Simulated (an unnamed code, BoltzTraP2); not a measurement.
# Band extrema and thermoelectric coefficients of Na3SBr (invented, antiperovskite type)

How do electrons and holes move in Na3SBr (invented, antiperovskite type)? Find the band edges, their curvature and the transport coefficients against doping.

Program: the unnamed code. Level of theory: DFT LDA, scalar-relativistic, plane waves, PAW. Results are calculated unless marked as measured.

**1. The structure**

Symmetry: Pm-3m, No. 221, cubic system. The conventional cell has a = 5.720 Å, b = 5.720 Å, c = 5.720 Å, α = 90.00°, β = 90.00°, γ = 90.00°. Nearest to Br lie 12 Na at 4.04 Å. Nearest to S lie 6 Na at 2.86 Å. Nearest to Na lie 2 S at 2.86 Å. Farther neighbours and most contacts between anions are not listed.

**2. A first look on a coarse mesh**

A cheap first run: it tells metal from semiconductor and sets the mesh and the occupations of what follows.

Input file input.yaml:

```yaml
crystal:
  lattice:
    - [5.72, 0.0, 0.0]
    - [0.0, 5.72, 0.0]
    - [0.0, 0.0, 5.72]
  atoms:
    - { symbol: Br, position: [0.0, 0.0, 0.0] }
    - { symbol: S, position: [0.5, 0.5, 0.5] }
    - { symbol: Na, position: [0.5, 0.5, 0.0] }
    - { symbol: Na, position: [0.5, 0.0, 0.5] }
    - { symbol: Na, position: [0.0, 0.5, 0.5] }
kpoints:
  mp_grid: { grid: [4, 4, 4] }
hamiltonian:
  xc: lda
scf:
  occupations: { method: gaussian, width: 0.1 }
output:
  forces: true
  stress: true
  eigenvalues: true
```

Command:

```bash
$ dft run input.yaml --threads 4 --pin off --max-ram 9216MiB --backend cpu --events-out ev --progress --plain --runs-dir out
```

Numbers of over 12 decimals in the logs are rounded to 6 here.

Log:

```text
Engine: dft, aarch64-unknown-linux-gnu
Pseudopotentials: kind: paw
Pseudopotential: Br, paw, valence charge 7, recommended cutoff 420 eV (normal), Br.paw
Pseudopotential: S, paw, valence charge 6, recommended cutoff 420 eV (normal), S.paw
Pseudopotential: Na, paw, valence charge 9, recommended cutoff 420 eV (normal), Na.paw
Functional definition: SPW92
  exchange = slater_x
  correlation = pw_c
Crystal: 5 atoms, lattice volume = 187.149 Å³
Basis set: ecut = 420 eV, 3743 PW (Γ)
Bands: 25, of which v1, the nominal top of the filled ones, is band 20 counted from 1 (19 counted from 0)
Symmetry: 48 space group operations
Space group: Pm-3m (ITA 221), of the structure as read, at distance tolerance 5.7e-5 Å
k-points: 10 of 64
Non-local potential: Br, projectors of the file, l = 0: 2, l = 1: 2, l = 2: 2
Non-local potential: S, projectors of the file, l = 0: 2, l = 1: 2, l = 2: 2
Non-local potential: Na, projectors of the file, l = 0: 3, l = 1: 2, l = 2: 1
PAW form: soft (Blöchl's): semilocal exchange-correlation on the pseudo side does not see the compensation charge
PAW frozen core: Br, regenerated for the run's functional, and the local potential with it (the file was generated under x = pbe(κ = 0.804, μ = 0.219515), c = pbe(β = 0.066725))
PAW frozen core: S, regenerated for the run's functional, and the local potential with it (the file was generated under x = pbe(κ = 0.804, μ = 0.219515), c = pbe(β = 0.066725))
PAW frozen core: Na, regenerated for the run's functional, and the local potential with it (the file was generated under x = pbe(κ = 0.804, μ = 0.219515), c = pbe(β = 0.066725))
PAW one-centre angular grid: Br, 110 points (default); XC on 64 Gauss nodes
PAW one-centre angular grid: S, 110 points (default); XC on 64 Gauss nodes
PAW one-centre angular grid: Na, 110 points (default); XC on 64 Gauss nodes
Initial density: superposition of atomic densities (neutral atoms: chi_scale 0, normalization atom), corrected by the library's trained network
Initial wavefunctions: pseudopotential atomic-orbital guess
Functional: x = slater, c = lda
SCF iter   1: F=—  HF=-7968.100702 eV  |F-HF|=—  |Δ(HF+E_count)|=         —  Δρ=4.82e-3  dr2=2.10e-2  ethr=1.77e-3  ⟨swp⟩=6.5  Hψ=1111  notcnv=0
preconditioner: auto → Resta (q_TF=auto, 2.110 Å⁻¹)  ε∞=3.1  [insulator: Δε(μ)=1.901 eV  Ē_g=6.974 eV  σ=0.100 eV  W_gap=1.00  n_scr=26 (ndim 8)  ℏωp=10.2 eV  f_vac=0.189  D(μ)=0.00/eV (n_scr^D=0)  ε∞_Penn≈3.1]
SCF iter   2: F=—  HF=-7968.088357 eV  |F-HF|=—  |Δ(HF+E_count)|=   1.23e-2  Δρ=1.52e-3  dr2=2.89e-3  ethr=5.25e-5  ⟨swp⟩=2.1  Hψ=489  notcnv=0
SCF iter   3: F=—  HF=-7968.087566 eV  |F-HF|=—  |Δ(HF+E_count)|=   7.91e-4  Δρ=4.60e-4  dr2=3.66e-4  ethr=7.22e-6  ⟨swp⟩=2.2  Hψ=443  notcnv=0
automatic band count: iteration 3 solves 24 bands in place of 25: the levels show a gap, and the empty bands left out lie too high to hold charge; the band table lists the bands solved (type scf.n_extra_bands for more)
SCF iter   4: F=—  HF=-7968.087492 eV  |F-HF|=—  |Δ(HF+E_count)|=   7.35e-5  Δρ=4.43e-5  dr2=4.56e-6  ethr=9.15e-7  ⟨swp⟩=1.2  Hψ=242  notcnv=0
SCF iter   5: F=—  HF=-7968.087486 eV  |F-HF|=—  |Δ(HF+E_count)|=   6.90e-6  Δρ=2.07e-5  dr2=1.49e-6  ethr=1.14e-8  ⟨swp⟩=2.0  Hψ=320  notcnv=0
SCF iter   6: F=-7968.087485 eV  HF=-7968.087485 eV  |F-HF|=2.41e-9  |Δ(HF+E_count)|=   1.99e-7  Δρ=3.68e-6  dr2=3.56e-8  ethr=2.50e-10  ⟨swp⟩=3.8  Hψ=941  notcnv=0
SCF 1 converged in 6 iterations: F = -7968.087485 eV  dr2 = 3.56e-8
  greatest PAW one-centre occupation: 0.999 electrons in one spin orbital (limit 2), on the Na atom at site 4 (counted from 0), in its partial waves of l = 0
SCF converged after 6 iterations
Free energy (F): -7968.087485 eV
Harris-Foulkes:  -7968.087485 eV  (|F-HF|=2.41e-9)
Internal energy: -7968.087485 eV  (E = F + TS)
E sigma→0 (E₀):  -7968.087485 eV
Fermi energy:    0.402363 eV
--- Per-component energies (eV) ---
  E_band       = -786.100965
  E_kinetic    = 598.502009
  E_local      = -4953.818632  (includes V_loc(G=0)·N_el)
  E_nonlocal   = 449.838225
  E_hartree    = 1798.262697
  E_xc         = -469.351526
  E_vxc        = -338.226811  (∫ρ·V_xc dr)
  E_paw        = -3463.484176  (= ΣΔE_a)
  E_vpaw       = -138.920491  (= ΣTr[D̂ρ^β])
  E_aug_tail   = 0.000034  (compensation charges beyond the density's cutoff)
  E_ewald      = -1928.818496
  E_core_change = 0.782379  (= ΣΔE_core)
  E_smearing   = -0.000000  (= −TS)
  E_closure    = -0.000000  (closes the sum)
  Σ components = -7968.087485   (vs F -7968.087485, Δ=0.00e0)
--- Forces (eV/Å), atoms counted from 1 ---
  atom   1  Br    -0.00000000    -0.00000000     0.00000000
  atom   2  S      0.00000000     0.00000000     0.00000000
  atom   3  Na    -0.00000000     0.00000000    -0.00000000
  atom   4  Na    -0.00000000    -0.00000000     0.00000000
  atom   5  Na     0.00000000     0.00000000     0.00000000
  max |Σ_I F_I| component: 7.15e-29 eV/Å
--- Stress (GPa, compression-positive) ---
       -3.840147       0.000000       0.000000
        0.000000      -3.840147       0.000000
        0.000000       0.000000      -3.840147
  P = ⅓ Tr σ = -3.8401 GPa (-38.401 kbar)
--- Band table (eV; the first three rows and the last of 10) ---
  k-point 0: bands = [... 16 lower, -1.4293, -0.5697, -0.5697, -0.5697, 1.3688, 4.0985, 4.0985, 6.9996]
  k-point 1: bands = [... 16 lower, -1.3766, -0.9098, -0.6199, -0.6199, 2.0483, 4.2176, 4.3895, 6.4204]
  k-point 2: bands = [... 16 lower, -1.3146, -1.1704, -0.6796, -0.6796, 3.2462, 3.4054, 5.2228, 5.2822]
  k-point 9: bands = [... 16 lower, -1.5203, -1.0444, -1.0444, -1.0444, 4.7062, 4.7062, 4.7062, 5.0883]
```

It took 1.1 s on 4 threads of Arm Neoverse V2, shared host; peak memory 0.4 GiB.

Numbers from this step:

```
free energy                         : -7968.0875 eV
pressure                            : -3.840 GPa
energy per atom                     : -1593.6175 eV
volume per atom                     : 37.43 Å³
VBM k                               : 0, 0, 0
CBM k                               : 0, 0, 0
gap on the ground-state mesh        : 1.938 eV
direct gap on the ground-state mesh : 1.938 eV
```

The cell starts stretched (-3.8 GPa), and the mesh shows a gap of 1.94 eV.

**3. Relaxation**

Band edges move by tens of meV for each per cent of volume, so cell and ions are relaxed before anything is read from the bands.

input.yaml, the sections that differ from step 2:

```yaml
kpoints:
  mp_grid: { grid: [6, 6, 6] }
scf:
  occupations: { method: gaussian, width: 0.02 }
relax:
  adjacent_minimum: "off"
  f_tol: 0.005
  max_steps: 80
  cell: { stress_tol: 0.05 }
# crystal, hamiltonian, output: as in step 2
```

Log:

```text
[...]
Crystal: 5 atoms, lattice volume = 187.149 Å³
Basis set: ecut = 420 eV, 3743 PW (Γ)
Bands: 25, of which v1, the nominal top of the filled ones, is band 20 counted from 1 (19 counted from 0)
Symmetry: 48 space group operations
[...]
k-points: 20 of 216
[...]
SCF iter   1: F=—  HF=-7968.101249 eV  |F-HF|=—  |Δ(HF+E_count)|=         —  Δρ=4.83e-3  dr2=2.12e-2  ethr=1.77e-3  ⟨swp⟩=7.3  Hψ=2214  notcnv=0
[...]
SCF iter   6: F=-7968.087776 eV  HF=-7968.087776 eV  |F-HF|=1.94e-8  |Δ(HF+E_count)|=   1.74e-7  Δρ=4.03e-6  dr2=5.31e-8  ethr=2.50e-10  ⟨swp⟩=9.2  Hψ=2157  notcnv=0
SCF 1 converged in 6 iterations: F = -7968.087776 eV  dr2 = 5.31e-8
[...]
relax step   1: F+E_penalty+E_count = -7968.08777638 eV  Δ(F+E_penalty+E_count) = +0.000e0 eV  max|allowed force component| = 2.405e-28 eV/Å  Δτ_max = 0.0000 Å  P = -3.840 GPa  Ω = 187.149 Å³  (6 SCF iters, dr2 threshold 1.00e-7 eV, accepted)
Crystal: 5 atoms, lattice volume = 169.069 Å³
Basis set: ecut = 420 eV, 3287 PW (Γ)
[...]
iter 1 solved again at ethr=1.92e-4 eV; its pass at ethr=3.10e-3 eV (dr2=7.69e-2 eV) is discarded
[...]
SCF iter   6: F=-7968.499657 eV  HF=-7968.499657 eV  |F-HF|=2.19e-7  |Δ(HF+E_count)|=   7.83e-6  Δρ=1.32e-5  dr2=4.09e-7  ethr=1.25e-9  ⟨swp⟩=6.9  Hψ=2498  notcnv=0
SCF 2 converged in 6 iterations: F = -7968.499657 eV  dr2 = 4.09e-7
relax step   2: F+E_penalty+E_count = -7968.49965675 eV  Δ(F+E_penalty+E_count) = -4.119e-1 eV  max|allowed force component| = 8.125e-30 eV/Å  Δτ_max = 0.0000 Å  P = -3.377 GPa  Ω = 169.069 Å³  energy of the carried Pulay correction = +6.666e-4 eV  (6 SCF iters, dr2 threshold 5.00e-7 eV, accepted)
Crystal: 5 atoms, lattice volume = 144.759 Å³
Basis set: ecut = 420 eV, 2801 PW (Γ)
[...]
SCF iter   7: F=-7968.908548 eV  HF=-7968.908548 eV  |F-HF|=2.63e-8  |Δ(HF+E_count)|=   1.85e-7  Δρ=6.23e-6  dr2=4.41e-8  ethr=1.25e-9  ⟨swp⟩=8.6  Hψ=2090  notcnv=0
SCF 3 converged in 7 iterations: F = -7968.908548 eV  dr2 = 4.41e-8
relax step   3: F+E_penalty+E_count = -7968.90854761 eV  Δ(F+E_penalty+E_count) = -4.089e-1 eV  max|allowed force component| = 7.008e-30 eV/Å  Δτ_max = 0.0000 Å  P = -1.720 GPa  Ω = 144.759 Å³  energy of the carried Pulay correction = +1.678e-3 eV  (7 SCF iters, dr2 threshold 5.00e-7 eV, accepted)
[...]
relax step   4: F+E_penalty+E_count = -7968.95561707 eV  Δ(F+E_penalty+E_count) = -4.707e-2 eV  max|allowed force component| = 1.347e-29 eV/Å  Δτ_max = 0.0000 Å  P = +1.309 GPa  Ω = 126.036 Å³  energy of the carried Pulay correction = +2.564e-3 eV  (6 SCF iters, dr2 threshold 5.00e-7 eV, accepted)
[...]
relax step   5: F+E_penalty+E_count = -7968.97985559 eV  Δ(F+E_penalty+E_count) = -2.424e-2 eV  max|allowed force component| = 6.225e-30 eV/Å  Δτ_max = 0.0000 Å  P = -0.177 GPa  Ω = 133.496 Å³  energy of the carried Pulay correction = +2.198e-3 eV  (6 SCF iters, dr2 threshold 5.00e-7 eV, accepted)
[...]
relax step   6: F+E_penalty+E_count = -7968.98046101 eV  Δ(F+E_penalty+E_count) = -6.054e-4 eV  max|allowed force component| = 1.270e-29 eV/Å  Δτ_max = 0.0000 Å  P = -0.014 GPa  Ω = 132.561 Å³  energy of the carried Pulay correction = +2.243e-3 eV  (5 SCF iters, dr2 threshold 7.83e-8 eV, accepted)
[...]
SCF iter   5: F=-7968.977732 eV  HF=-7968.977732 eV  |F-HF|=1.73e-11  |Δ(HF+E_count)|=  9.55e-11  Δρ=1.52e-7  dr2=4.87e-11  ethr=1.00e-12  ⟨swp⟩=5.3  Hψ=1966  notcnv=0
SCF 7 converged in 5 iterations: F = -7968.977732 eV  dr2 = 4.87e-11
relax step   7: F+E_penalty+E_count = -7968.97773223 eV  Δ(F+E_penalty+E_count) = +2.729e-3 eV  max|allowed force component| = 4.845e-30 eV/Å  Δτ_max = 0.0000 Å  P = -0.017 GPa  Ω = 132.561 Å³  stress off target by 1.66e-2 GPa  SCF on the basis re-selected at this cell (its energy is not comparable with the rows above)  (5 SCF iters)
basis re-selected at this cell: Δ(F+E_penalty+E_count) = +2.729e-3 eV, ΔP = -0.002 GPa vs the last step (what re-selecting the basis moved, of the pressure what is left beyond the Pulay correction that the steps carried, after the strain that the cell walked since its last selection, with what the two solves' SCF thresholds leave and, on support functions, any second-order correction that the steps lacked; it is no measure of the basis error at this ecutwfc). The dense FFT grid was sized anew with the basis: this SCF ran on 36×36×36 points, the steps before it on 40×40×40, so part of this shift can come from that change (see relax.cell in the input reference). [rest of the remark cut]
SCF converged after 5 iterations
Free energy (F): -7968.977732 eV
[...]
Internal energy: -7968.977732 eV  (E = F + TS)
E sigma→0 (E₀):  -7968.977732 eV
Fermi energy:    2.450011 eV
[...]
--- Stress (GPa, compression-positive) ---
       -0.016604      -0.000000       0.000000
       -0.000000      -0.016604       0.000000
        0.000000       0.000000      -0.016604
  P = ⅓ Tr σ = -0.0166 GPa (-0.166 kbar)
--- Band table (eV; the first three rows and the last of 20) ---
  k-point 0: bands = [... 16 lower, -0.1213, 1.2430, 1.2430, 1.2430, 3.6568, 6.2875, 6.2875, 9.2516, ... 1 higher]
  k-point 1: bands = [... 16 lower, -0.0785, 0.9408, 1.1908, 1.1908, 4.1309, 6.4399, 6.5746, 9.0405, ... 1 higher]
  k-point 2: bands = [... 16 lower, 0.0202, 0.4715, 1.0727, 1.0727, 5.1180, 6.8664, 6.8722, 8.8200, ... 1 higher]
  k-point 19: bands = [... 16 lower, -0.3072, 0.4182, 0.4182, 0.4182, 7.4438, 7.4438, 7.4438, 7.9923, ... 1 higher]
--- Relaxed structure (6 steps of the walk, 6 accepted, 1 SCFs on fresh bases) ---
  F+E_penalty+E_count = -7968.97773223 eV   max|allowed force component| = 4.845e-30 eV/Å   (the final SCF, on the basis selected at the relaxed cell)
  cell:  # Å, volume = 132.5613 Å³
    - [5.098850, 0, 0]
    - [0, 5.098850, 0]
    - [0, 0, 5.098850]
  atoms:
    - { symbol: Br, position: [0, 0, 0] }
    - { symbol: S, position: [0.5, 0.5, 0.5] }
    - { symbol: Na, position: [0.5, 0.5, 0] }
    - { symbol: Na, position: [0.5, 0, 0.5] }
    - { symbol: Na, position: [0, 0.5, 0.5] }
```

Run time: 8.2 s. Hardware: 4 threads; peak memory 0.47 GiB; 30 s of CPU time.

Relaxation path:

```csv
step,energy less that of the first step (eV),largest force component (eV/Å),pressure (GPa),volume (Å³)
1,0.0000,0.0000,-3.84,187.15
2,-0.4119,0.0000,-3.38,169.07
3,-0.8208,0.0000,-1.72,144.76
4,-0.8678,0.0000,1.31,126.04
5,-0.8921,0.0000,-0.18,133.50
6,-0.8927,0.0000,-0.01,132.56
7*,-0.8900,0.0000,-0.02,132.56
```

Relaxation steps marked * repeat the geometry before them on a plane-wave basis chosen anew for their cell, so energy and pressure can jump there.

Forces are held to the 48 operations that the run works with; a distortion that breaks them can't arise in this run.

```csv
"conventional cell, symmetrised",before,after,change
a (Å),5.720,5.099,-10.9 %
b (Å),5.720,5.099,-10.9 %
c (Å),5.720,5.099,-10.9 %
volume (Å³/atom),37.43,26.51,-29.2 %
```

The relaxed structure:

```xyz
5
Lattice="5.0988 0.0000 0.0000 0.0000 5.0988 0.0000 0.0000 0.0000 5.0988" Properties=species:S:1:pos:R:3 pbc="T T T"
Br    0.0000    0.0000    0.0000
S     2.5494    2.5494    2.5494
Na    2.5494    2.5494    0.0000
Na    2.5494    0.0000    2.5494
Na    0.0000    2.5494    2.5494
```

This step gave:

```
free energy                         : -7968.9777 eV
pressure                            : -0.01660 GPa
energy per atom                     : -1593.7955 eV
volume per atom                     : 26.51 Å³
gap on the ground-state mesh        : 2.414 eV
direct gap on the ground-state mesh : 2.414 eV
```

The relaxation ends with a pressure of -0.02 GPa.

**4. Relaxation**

This relaxation starts from the cell in which the run before ended, with a plane-wave basis chosen for that cell.

input.yaml: that of step 3 with these lines changed.

```diff
@@ -2,5 +2,5 @@
   lattice:
-    - [5.72, 0.0, 0.0]
-    - [0.0, 5.72, 0.0]
-    - [0.0, 0.0, 5.72]
+    - [5.0988497261, 0.0, 0.0]
+    - [0.0, 5.0988497261, 0.0]
+    - [0.0, 0.0, 5.0988497261]
   atoms:
@@ -21,2 +21,6 @@
   eigenvalues: true
+  write_density: true
+  write_potential: true
+  elf: true
+  volumetric_format: npy
 relax:
```

Log:

```text
[...]
Crystal: 5 atoms, lattice volume = 132.561 Å³
Basis set: ecut = 420 eV, 2553 PW (Γ)
Bands: 25, of which v1, the nominal top of the filled ones, is band 20 counted from 1 (19 counted from 0)
Symmetry: 48 space group operations
[...]
k-points: 20 of 216
[...]
cell:  # Å, volume = 132.5613 Å³
    - [5.0988497261, 0.0, 0.0]
    - [0.0, 5.0988497261, 0.0]
    - [0.0, 0.0, 5.0988497261]
  atoms:
    - { symbol: Br, position: [0.0, 0.0, 0.0] }
    - { symbol: S, position: [0.500000, 0.500000, 0.500000] }
    - { symbol: Na, position: [0.500000, 0.500000, 0.0] }
    - { symbol: Na, position: [0.500000, 0.0, 0.500000] }
    - { symbol: Na, position: [0.0, 0.500000, 0.500000] }
[key lines of the parts left out:]
SCF converged after 6 iterations
Free energy (F): -7968.977732 eV
Fermi energy:    2.450011 eV
P = ⅓ Tr σ = -0.0166 GPa (-0.166 kbar)
```

Elapsed: 2.2 s, on 4 threads; peak memory 0.41 GiB; 8 s of CPU time.

Little changed from the start: no atom moved by 0.005 Å and no cell edge by 0.1 %.

Numbers from this step:

```
pressure : -0.01661 GPa
```

(Continued in part 2 of 3.)

[Launcher and loader lines and one remark on files are left out of these logs.]

[Logs are printed without paths, hosts, clocks, repeated set-up lines and the standing remarks that a program may print on its own settings, such as how far it seeks lower states.]

[Hosts, paths, dates, database ids (printed as entryN), source tags and the programs' standing remarks are cut or masked in the printed files.]
